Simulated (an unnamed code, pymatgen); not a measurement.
# Powder pattern of Zr₂PN

Space group P6_3/mmc (no. 194), a = 3.3718 Å, c = 12.2553 Å.

```
site  atom    x    y       z
  4f    Zr  1/3  2/3  0.1347
  2a     P    0    0       0
  2d     N  1/3  2/3     3/4
```

A made-up structure: cell and coordinates come from a PBEsol relaxation of a made-up starting structure.

Q: Which lines appear with neutrons of λ = 1.594 Å between 5° and 95°, and how strong are they (lines of intensity 2 or more; no thermal factor)?

```
2θ (°)   d (Å)      I     hkl
14.947  6.1276   15.8     002
31.679  2.9200   14.1     100
35.197  2.6360   58.5     102
39.206  2.3756   96.7     103
44.302  2.1138   18.6     104
50.242  1.8773  100.0     105
56.426  1.6859   94.3     110
56.873  1.6737   11.8     106
58.722  1.6255    7.6     112
62.700  1.5319   23.8     008
64.117  1.5015    2.6     107
66.170  1.4600    4.0     200
68.273  1.4203   19.6     202
70.859  1.3749   37.5     203
71.962  1.3566    5.5     108
74.414  1.3180    8.4     204
78.898  1.2543   52.3     205
80.453  1.2341    2.2     109
81.134  1.2255    3.6  0 0 10
84.289  1.1878    7.1     206
89.332  1.1338   93.9     118
89.706  1.1300   24.5  1 0 10
92.462  1.1037    5.6     210
94.404  1.0862   27.9     212
```

The strongest lines are 105 at 50.24°, 103 at 39.21° and 110 at 56.43°. Calculated with pymatgen: kinematic powder neutron diffraction, constant wavelength, bound coherent scattering lengths of natural elements, Lorentz factor 1/(sin² θ cos θ), nuclear scattering alone.

Intensity goes as |F|² × multiplicity × Lorentz factor, with F = Σ b exp(−B s²) × Σ exp 2πi(hx + ky + lz) over the elements, s = sin θ/λ (b in fm):

| hkl | s (Å⁻¹) | Zr: b·T × phase sum | P: b·T × phase sum | N: b·T × phase sum | abs F | m | L | I |
| --- | --- | --- | --- | --- | --- | --- | --- | --- |
| 105 | 0.266 | 7.16 × (3.07) | 5.13 × (0.00) | 9.36 × (1.73) | 38.2 | 12 | 6.1 | 100.0 |
| 203 | 0.364 | 7.16 × (1.97) | 5.13 × (0.00) | 9.36 × (1.73) | 30.3 | 12 | 3.7 | 37.5 |
| 104 | 0.237 | 7.16 × (1.94) | 5.13 × (2.00) | 9.36 × (-1.00) | 14.8 | 12 | 7.6 | 18.6 |

For 105, |F| is 66 % of what all atoms in phase would give; for 104 it is 26 %.

Wall times of the underlying runs (Zr2PN), all on 4 threads of Arm Neoverse V2, shared host:

| program | run | level | atoms | k-mesh | cutoff | wall time |
| --- | --- | --- | --- | --- | --- | --- |
| pymatgen | neutron powder pattern | – | – | – | – | 1.4 s |
| unnamed code | cell relaxation | PBEsol | 8 | 9×9×3 | 420 eV | 17 s |

[Logs are printed without paths, hosts, clocks, repeated set-up lines and the standing remarks that a program may print on its own settings, such as how far it seeks lower states.]

[A formula made up here can match a known compound.]
